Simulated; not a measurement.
# GeS2 monolayer (2H): modes against uniaxial strain along the armchair direction, normal to a, with the width clamped, part 2 of 3

Aim: how do the optical modes of GeS2 monolayer (2H) shift and split under this strain?

DFT PBE, scalar-relativistic, plane waves, PAW; PAW set soft_1.

So far: The structure; Bringing the structure to rest.

## 3. Tight relaxation

Phonons need small forces and stress, so the relaxation is finished with tight tolerances on 15×15×1 k points.

input.yaml

```yaml
crystal:
  lattice:
    - [3.3843656698, 0.0, 0.0]
    - [-1.6921828349, 2.9309466457, 0.0]
    - [0.0, 0.0, 30.0]
  atoms:
    - { symbol: Ge, position: [0.3333333333, 0.6666666667, 0.3333333333] }
    - { symbol: S, position: [0.6666666667, 0.3333333333, 0.3844870163] }
    - { symbol: S, position: [0.6666666667, 0.3333333333, 0.2821796503] }
  periodic: [true, true, false]
kpoints:
  mp_grid: { grid: [15, 15, 1] }
hamiltonian:
  xc: pbe
  pseudopotentials: { kind: paw, paw: { folder: soft_1 } }
scf:
  occupations: { method: methfessel_paxton, width: 0.2 }
output:
  forces: true
  stress: true
  eigenvalues: true
  write_density: true
  write_potential: true
  elf: true
  volumetric_format: npy
relax:
  adjacent_minimum: "off"
  f_tol: 0.001
  max_steps: 60
  cell: { stress_2d_tol: 0.002 }
```

Launch:

```sh
$ dft run input.yaml --threads 4 --pin off --max-ram 16384MiB --backend cpu --events-out ev --progress --plain --runs-dir out
```

Numbers of over 12 decimals in the logs are rounded to 6 here.

Log:

```text
[...]
Crystal: 3 atoms, lattice volume = 297.582 Å³
Basis set: ecut = 420 eV, 5825 PW (Γ), exchange–correlation on 48×48×432 points (8 copies of the dense FFT grid, shifted against one another)
Bands: 17, of which v1, the nominal top of the filled ones, is band 13 counted from 1 (12 counted from 0)
Symmetry: 12 space group operations
[...]
° read free of the cell's end (the report's vacuum.weakly_bound_levels)
--- Relaxed structure (4 steps of the walk, 3 accepted, 1 SCFs on fresh bases) ---
[...]
cell:  # Å, volume = 297.5284 Å³
    - [3.384062, 0, 0]
    - [-1.692031, 2.930683, 0]
    - [0, 0, 30.0]
  atoms:
    - { symbol: Ge, position: [0.333333, 0.666667, 0.333333] }
    - { symbol: S, position: [0.666667, 0.333333, 0.384489] }
    - { symbol: S, position: [0.666667, 0.333333, 0.282177] }
[key lines of the parts left out:]
SCF converged after 11 iterations
Free energy (F): -6098.627670 eV
Fermi energy:    -5.981818 eV
P = ½ c Tr σ = -0.0003 N/m
```

Elapsed: 23 s, on 4 threads of Arm Neoverse V1, shared host; peak memory 0.61 GiB; 90 s of CPU time.

Little changed from the start: no atom moved by 0.005 Å and no cell edge by 0.1 %.

Electrostatic potential energy in the ac plane at fractional y = 0.333, with atoms of S within 0.2 Å of it. With pseudopotentials it is smooth inside the atoms' cores, unlike the true potential.

Ten even steps from '_' (-32 eV) to '@' (0 eV), each cell a mean:
```
@@@@@@@@@@@@@@@@@@@@@@@@@@@@@@@@@@
@@@@@@@@@@@@@@@@@@@@@@@@@@@@@@@@@@
@@@@@@@@@@@@@@@@@@@@@@@@@@@@@@@@@@
@@@@@@@@@@@@@@@@@@@@@@@@@@@@@@@@@@
@@@@@@@@@@@@@@@@@@@@@@@@@@@@@@@@@@
@@@@@@@@@@@@@@@@@@@@@@@@@@@@@@@@@@
@@@@@@@@@@@@@@@@@@@@@@@@@@@@@@@@@@
@@@@@@@@@@@@@@@@@@@@@@@@@@@@@@@@@@
@@@@@@@@@@@@@@@@@@@@@@@@@@@@@@@@@@
@@@@@@@@@@@@@@@@@@@@@@@@@@@@@@@@@@
@@@@@@@@@@@@@@@@@@@@@@@@@@@@@@@@@@
@@@@@@@@@@@@@@@@@@@@@@@@@@@@@@@@@@
@@@@@@@@@@@@@@@@@@@@@@@@@@@@@@@@@@
@@@@@@@@@@@@@@@@@@@@@@@@@@@@@@@@@@
%%@@@@@@@@%%%%++::____________--**
####******######**++++====++**####
################++==--------==**##
%%@@@@@@@@@@%%**--::........::==##
@@@@@@@@@@@@@@@@@@@@@@@@@@@@@@@@@@
@@@@@@@@@@@@@@@@@@@@@@@@@@@@@@@@@@
@@@@@@@@@@@@@@@@@@@@@@@@@@@@@@@@@@
@@@@@@@@@@@@@@@@@@@@@@@@@@@@@@@@@@
@@@@@@@@@@@@@@@@@@@@@@@@@@@@@@@@@@
@@@@@@@@@@@@@@@@@@@@@@@@@@@@@@@@@@
```
Columns run along a (3.4 Å; values clipped at the 3rd and 97th percentile), rows up along c (30.0 Å). Atoms in or near the plane, at fractional coordinates: S at (0.67, 0.38), S at (0.67, 0.28).

Valence density in the ac plane at fractional y = 0.333, with atoms of S within 0.2 Å of it. It is the smooth field of the valence electrons, not physical close to the nuclei.

Ten steps, logarithmic in the rise over the least value, from '0' (0.00 × 1e-1 e/Å³) to '9' (9.89 × 1e-1 e/Å³), each cell a mean:
```
00000000000000000
00000000000000000
00000000000000000
00000000000000000
00000000000000000
00000000000000000
00000000000000000
00000000000000000
00000000000000000
00000000000000000
00000000000000000
00000000000000000
00000000000000000
32111234556666543
75545678999999998
77777777888888887
77666778899999988
65444578999999998
21111123344444432
00000000000000000
00000000000000000
00000000000000000
00000000000000000
00000000000000000
```
Columns run along a (3.4 Å), rows up along c (30.0 Å). Atoms in or near the plane, at fractional coordinates: S at (0.67, 0.38), S at (0.67, 0.28).

ELF in the ac plane at fractional y = 0.333, with atoms of S within 0.2 Å of it. It is the smooth field of the valence electrons, not physical close to the nuclei.

Values, 24 rows by 14 columns, each cell a mean:
```
0.00 0.00 0.00 0.00 0.00 0.00 0.00 0.00 0.00 0.00 0.00 0.00 0.00 0.00
0.00 0.00 0.00 0.00 0.00 0.00 0.00 0.00 0.00 0.00 0.00 0.00 0.00 0.00
0.00 0.00 0.00 0.00 0.00 0.00 0.00 0.00 0.00 0.00 0.00 0.00 0.00 0.00
0.00 0.00 0.00 0.00 0.00 0.00 0.00 0.00 0.00 0.00 0.00 0.00 0.00 0.00
0.00 0.00 0.00 0.00 0.00 0.00 0.00 0.00 0.00 0.00 0.00 0.00 0.00 0.00
0.00 0.00 0.00 0.00 0.00 0.00 0.00 0.00 0.00 0.00 0.00 0.00 0.00 0.00
0.00 0.00 0.00 0.00 0.00 0.00 0.00 0.00 0.00 0.00 0.00 0.00 0.00 0.00
0.00 0.00 0.00 0.00 0.00 0.00 0.00 0.00 0.00 0.00 0.00 0.00 0.00 0.00
0.00 0.00 0.00 0.00 0.00 0.00 0.00 0.00 0.00 0.00 0.00 0.00 0.00 0.00
0.00 0.00 0.00 0.00 0.00 0.00 0.00 0.00 0.00 0.00 0.00 0.00 0.00 0.00
0.00 0.00 0.00 0.00 0.00 0.00 0.00 0.00 0.00 0.00 0.00 0.00 0.00 0.00
0.00 0.00 0.00 0.00 0.00 0.00 0.00 0.00 0.00 0.00 0.00 0.00 0.00 0.00
0.01 0.00 0.00 0.00 0.00 0.02 0.04 0.07 0.10 0.11 0.11 0.09 0.06 0.03
0.22 0.06 0.02 0.03 0.13 0.36 0.56 0.68 0.74 0.76 0.75 0.71 0.63 0.47
0.59 0.26 0.10 0.14 0.43 0.74 0.83 0.76 0.52 0.38 0.43 0.65 0.82 0.81
0.44 0.35 0.31 0.32 0.39 0.49 0.53 0.52 0.48 0.43 0.45 0.50 0.53 0.52
0.48 0.35 0.28 0.30 0.42 0.56 0.63 0.62 0.52 0.44 0.47 0.57 0.63 0.61
0.56 0.23 0.07 0.12 0.40 0.73 0.83 0.79 0.61 0.51 0.55 0.70 0.83 0.80
0.16 0.04 0.01 0.02 0.09 0.27 0.45 0.57 0.64 0.66 0.65 0.61 0.52 0.37
0.00 0.00 0.00 0.00 0.00 0.01 0.02 0.04 0.05 0.06 0.06 0.05 0.03 0.01
0.00 0.00 0.00 0.00 0.00 0.00 0.00 0.00 0.00 0.00 0.00 0.00 0.00 0.00
0.00 0.00 0.00 0.00 0.00 0.00 0.00 0.00 0.00 0.00 0.00 0.00 0.00 0.00
0.00 0.00 0.00 0.00 0.00 0.00 0.00 0.00 0.00 0.00 0.00 0.00 0.00 0.00
0.00 0.00 0.00 0.00 0.00 0.00 0.00 0.00 0.00 0.00 0.00 0.00 0.00 0.00
```
Columns run along a (3.4 Å), rows up along c (30.0 Å). Atoms in or near the plane, at fractional coordinates: S at (0.67, 0.38), S at (0.67, 0.28).

The largest force component left is 0.42 meV/Å, within the tolerances set.

## 4. Zone-centre response at rest

Phonons follow from the second derivative of the energy, found here by linear response.

The modes at rest are the reference of the series.

input.yaml, the sections that differ from step 3:

```yaml
crystal:
  lattice:
    - [3.3840616871, 0.0, 0.0]
    - [-1.6920308435, 2.930683389, 0.0]
    - [0.0, 0.0, 30.0]
  atoms:
    - { symbol: Ge, position: [0.3333333333, 0.6666666667, 0.3333333333] }
    - { symbol: S, position: [0.6666666667, 0.3333333333, 0.3844891739] }
    - { symbol: S, position: [0.6666666667, 0.3333333333, 0.2821774928] }
  periodic: [true, true, false]
output:
  eigenvalues: true
phonons:
  method: dfpt
# kpoints, hamiltonian, scf: as in step 3
# relax: removed
```

Log:

```text
[...]
Crystal: 3 atoms, lattice volume = 297.528 Å³
Basis set: ecut = 420 eV, 5825 PW (Γ), exchange–correlation on 48×48×432 points (8 copies of the dense FFT grid, shifted against one another)
Bands: 17, of which v1, the nominal top of the filled ones, is band 13 counted from 1 (12 counted from 0)
Symmetry: 12 space group operations
k-points: 64 of 225 (irreducible under 2 space group operations, time reversal used)
[...]
SCF iter   1: F=—  HF=-6099.025351 eV  |F-HF|=—  |Δ(HF+E_count)|=         —  Δρ=2.08e-2  dr2=1.55e0  ethr=3.10e-3  ⟨swp⟩=12.9  Hψ=9809  notcnv=0
[...]
SCF iter  11: F=-6098.627670 eV  HF=-6098.627670 eV  |F-HF|=6.28e-11  |Δ(HF+E_count)|=  5.30e-10  S|Δr|=    0.00e0  Δρ=1.34e-8  dr2=6.17e-13  ethr=1.00e-12  ⟨swp⟩=14.1  Hψ=9544  notcnv=0
SCF 1 converged in 11 iterations: F = -6098.627670 eV  dr2 = 6.17e-13
[...]
DFPT response loops at Γ: preconditioner auto → none (partly filled bands, converged f_vac=0.766); β = 0.50; Broyden in place of MSR1
SCF converged after 11 iterations
[...]
Free energy (F): -6098.627670 eV
[...]
Internal energy: -6098.627011 eV  (E = F + TS)
E sigma→0 (E₀):  -6098.627505 eV
Entropy (-TS):   -0.000658 eV (-0.219 meV/atom)
Fermi energy:    -5.981818 eV
Step filling:    the computed levels leave a gap of 0.0000 eV = 0.0 smearing widths at the electron count; against every level under it full and every level over it empty, smearing changes F+E_penalty+E_count by -0.025 meV and its σ→0 estimate by +0.140 meV
[...]
--- Band table (eV; the first three rows and the last of 64) ---
  k-point 0: bands = [... 9 lower, -6.9803, -6.9803, -5.8629, -5.8629, -5.0433, -1.7087, -1.7087, -1.1767]
  k-point 1: bands = [... 9 lower, -7.5364, -7.0921, -6.1748, -5.9148, -4.6853, -1.8769 (-1.8769°), -1.5770, -0.9449]
  k-point 2: bands = [... 9 lower, -8.0037, -7.3782, -6.8678, -6.0554, -4.3309, -2.1500, -1.2619, -0.5116]
  k-point 63: bands = [... 9 lower, -10.2210, -9.9941, -7.9107, -6.6388, -4.9623, -2.6681, -0.5275, -0.1831]
  ° read free of the cell's end (the report's vacuum.weakly_bound_levels)
--- Phonons (Γ-DFPT): 4 representative perturbations + reference, on 64 of 225 k-points (Σ response iterations 14) ---
  k mesh reduced under 2 symmetry operations, with k and −k counted as one. Each operation leaves every solved perturbation unchanged. A smaller set is not used because it would not reduce the number of displacements times k-points to solve
  ASR residual: 1.057e-5 → 0.000e0 eV/Å²; symmetrization residual: 1.947e-5 eV/Å²
  ASR residual per site (eV/Å²): 1.06e-5 4.40e-6 4.40e-6
  Γ frequencies (cm⁻¹): -194.42 -194.42 0.00 0.00 0.00 176.56 176.56 334.39 360.72
  non-analytic LO–TO correction: not included (Born effective charges unavailable; polar crystals: no LO–TO splitting at Γ)
```

Run time: 42 s. Hardware: 4 threads; peak memory 1.4 GiB; 2.7 min of CPU time.

This step gave:

```yaml
sum_rule_residual_before_enforcement: 1.06e-5 eV/Å²
point_group: -6m2
highest_optical_mode_at_the_zone_centre_no_lo_to_term: 360.7 cm⁻¹
lowest_optical_zone_centre_mode: -194.4 cm⁻¹
```

Patterns of degenerate modes are one choice out of their space. Modes at Γ, with each element's share of the kinetic energy (negative means imaginary):

```csv
mode,frequency (cm⁻¹),symmetry,Ge %,S %
1,-194.4,E'',0,100
2,-194.4,E'',0,100
3,0.0,acoustic,53,47
4,0.0,acoustic,53,47
5,0.0,acoustic,53,47
6,176.6,E',47,53
7,176.6,E',47,53
8,334.4,A2'',47,53
9,360.7,A1',0,100
```

Displacements in mode 1 (-194.4 cm⁻¹), the largest set to 1:
```
Ge1  0.00  0.00  0.00
S2   1.00  0.29  0.00
S3  -1.00 -0.29  0.00
```

Displacements in mode 6 (176.6 cm⁻¹), the largest set to 1:
```
Ge1  0.88  0.00  0.00
S2  -1.00  0.00  0.00
S3  -1.00  0.00  0.00
```

Before it was imposed, the acoustic sum rule was missed by 1.1e-5 eV/Å². Small misses are needed for a sound result but don't prove that mesh and cutoff are converged. The lowest optical mode is imaginary, 194.4i cm⁻¹, so the energy falls along it.

## 5. Relaxation of a member: uniaxial strain of +5 % along the armchair direction, normal to a, with the width clamped

The cell takes a uniaxial strain of +5 % along the armchair direction, normal to a, with the width clamped. The cell is held, and the atoms relax in it.

input.yaml, the sections that differ from step 4:

```yaml
crystal:
  lattice:
    - [3.3840616871, 0.0, 0.0]
    - [-1.6920308435, 3.0772175585, 0.0]
    - [0.0, 0.0, 30.0]
  atoms:
    - { symbol: Ge, position: [0.3315654106, 0.6631308211, 0.3333333333] }
    - { symbol: S, position: [0.6675506281, 0.3351012561, 0.3844936404] }
    - { symbol: S, position: [0.6675506281, 0.3351012561, 0.2821730262] }
  periodic: [true, true, false]
output:
  forces: true
  stress: true
  eigenvalues: true
relax:
  adjacent_minimum: "off"
  f_tol: 0.001
  max_steps: 60
# kpoints, hamiltonian, scf: as in step 4
# phonons: removed
```

Log:

```text
[...]
F+E_penalty+E_count = -6098.56130486 eV   max|allowed force component| = 5.161e-4 eV/Å
  cell:  # Å, volume = 312.4048 Å³
    - [3.3840616871, -2.7492907928464893e-11, 0.0]
    - [-1.692030843525, 3.077218, 0.0]
    - [0.0, 0.0, 30.0]
  atoms:
    - { symbol: Ge, position: [0.330472, 0.660943, 0.3333333333] }
    - { symbol: S, position: [0.668098, 0.336195, 0.384523] }
    - { symbol: S, position: [0.668098, 0.336195, 0.282144] }
[key lines of the parts left out:]
SCF converged after 3 iterations
Free energy (F): -6098.561305 eV
Fermi energy:    -6.193207 eV
P = ½ c Tr σ = -2.7048 N/m
```

Run time: 47 s. Hardware: 4 threads; peak memory 0.78 GiB; 3.1 min of CPU time.

Relaxation path:

```csv
step,energy less that of the first step (eV),largest force component (eV/Å)
1,0.0000,0.0245
2,0.0000,0.0196
3,-0.0001,0.0149
4,-0.0001,0.0005
5,-0.0001,0.0005
```

Forces are held to the 4 operations that the run works with; a distortion that breaks them can't arise in this run.

Final coordinates:

```xyz
3
Lattice="3.3841 0.0000 0.0000 -1.6920 3.0772 0.0000 0.0000 0.0000 30.0000" Properties=species:S:1:pos:R:3
Ge    0.0000    2.0339   10.0000
S     1.6920    1.0345   11.5357
S     1.6920    1.0345    8.4643
```

This step gave:

| Property | Result |
| --- | --- |
| area per atom | 3.471 Å² |

The largest force component left is 0.52 meV/Å.

## 6. Modes of this member: uniaxial strain of +5 % along the armchair direction, normal to a, with the width clamped

The zone-centre modes follow for uniaxial strain of +5 % along the armchair direction, normal to a, with the width clamped.

input.yaml, the sections that differ from step 5:

```yaml
crystal:
  lattice:
    - [3.3840616871, 0.0, 0.0]
    - [-1.6920308435, 3.0772175585, 0.0]
    - [0.0, 0.0, 30.0]
  atoms:
    - { symbol: Ge, position: [0.3304716016, 0.6609432031, 0.3333333333] }
    - { symbol: S, position: [0.6680975326, 0.3361950651, 0.3845229639] }
    - { symbol: S, position: [0.6680975326, 0.3361950651, 0.2821437027] }
  periodic: [true, true, false]
output:
  eigenvalues: true
phonons:
  method: dfpt
# kpoints, hamiltonian, scf: as in step 5
# relax: removed
```

Log:

```text
zone centre: on kpoints.mp_grid the ground state, and the responses unless they are solved on pairs of k-points, stand on 64 of the mesh's 225 k-points, reduced under 2 symmetry operations, with k and −k counted as one. Each operation leaves every solved displacement unchanged or reverses it
[...]
Crystal: 3 atoms, lattice volume = 312.405 Å³
Basis set: ecut = 420 eV, 6075 PW (Γ), exchange–correlation on 48×48×432 points (8 copies of the dense FFT grid, shifted against one another)
Bands: 17, of which v1, the nominal top of the filled ones, is band 13 counted from 1 (12 counted from 0)
Symmetry: 4 space group operations
k-points: 64 of 225 (irreducible under 2 space group operations, time reversal used)
[...]
SCF iter   1: F=—  HF=-6098.976159 eV  |F-HF|=—  |Δ(HF+E_count)|=         —  Δρ=2.01e-2  dr2=1.64e0  ethr=3.10e-3  ⟨swp⟩=13.0  Hψ=9623  notcnv=0
[...]
SCF iter  11: F=-6098.561305 eV  HF=-6098.561305 eV  |F-HF|=5.33e-10  |Δ(HF+E_count)|=   6.38e-9  S|Δr|=    0.00e0  Δρ=4.04e-8  dr2=3.87e-12  ethr=1.00e-12  ⟨swp⟩=14.9  Hψ=9732  notcnv=0
SCF 1 converged in 11 iterations: F = -6098.561305 eV  dr2 = 3.87e-12
[...]
SCF converged after 11 iterations
[...]
Free energy (F): -6098.561305 eV
[...]
Internal energy: -6098.566606 eV  (E = F + TS)
E sigma→0 (E₀):  -6098.562630 eV
Entropy (-TS):   0.005301 eV (1.767 meV/atom)
Fermi energy:    -6.193189 eV
[...]
--- Band table (eV; the first three rows and the last of 64) ---
  k-point 0: bands = [... 9 lower, -7.2974, -7.1387, -6.2068, -5.9934, -5.5781, -2.3369, -1.7087, -1.6504]
  k-point 1: bands = [... 9 lower, -7.8370, -7.2207, -6.4744, -6.0307, -5.1782, -2.4379, -1.6065, -1.4164]
  k-point 2: bands = [... 9 lower, -7.9492, -7.4356, -7.0284, -6.1329, -4.7290, -2.5972, -1.3518, -0.9516]
  k-point 63: bands = [... 9 lower, -10.2377, -9.8711, -7.8327, -6.5743, -5.2829, -2.7976, -1.2129, -0.7134]
[...]
ASR residual: 4.515e-5 → 0.000e0 eV/Å²; symmetrization residual: 6.519e-6 eV/Å²
  ASR residual per site (eV/Å²): 4.51e-5 1.40e-5 1.40e-5
  Γ frequencies (cm⁻¹): -216.03 -200.64 0.00 0.00 0.00 138.51 173.35 313.57 361.52
[...]
```

Elapsed: 74 s, on 4 threads; peak memory 1.5 GiB.

Numbers from this step:

* sum-rule residual before enforcement: 4.51e-5 eV/Å²
* point group: mm2
* highest optical mode at the zone centre (no LO-TO term): 361.5 cm⁻¹
* lowest optical zone-centre mode: -216.0 cm⁻¹

Patterns of degenerate modes are one choice out of their space. Modes at Γ, with each element's share of the kinetic energy (negative means imaginary):

```csv
mode,frequency (cm⁻¹),symmetry,Ge %,S %
1,-216.0,B1,0,100
2,-200.6,A2,0,100
3,0.0,acoustic,53,47
4,0.0,acoustic,53,47
5,0.0,acoustic,53,47
6,138.5,A1,47,53
7,173.3,B2,47,53
8,313.6,B1,47,53
9,361.5,A1,0,100
```

Displacements in mode 1 (-216.0 cm⁻¹), the largest set to 1:
```
Ge1  0.00  0.00  0.00
S2   0.00 -1.00  0.00
S3   0.00  1.00  0.00
```

Displacements in mode 9 (361.5 cm⁻¹), the largest set to 1:
```
Ge1  0.00  0.03  0.00
S2   0.00 -0.03  1.00
S3   0.00 -0.03 -1.00
```

The lowest optical mode is imaginary, 216.0i cm⁻¹, so the energy falls along it, and the highest lies at 361.5 cm⁻¹.

(Part 2 of 3 ends here.)

[Logs are printed without paths, hosts, clocks, repeated set-up lines and the standing remarks that a program may print on its own settings, such as how far it seeks lower states.]

[Hosts, paths, dates, database ids (printed as entryN), source tags and the programs' standing remarks are cut or masked in the printed files.]
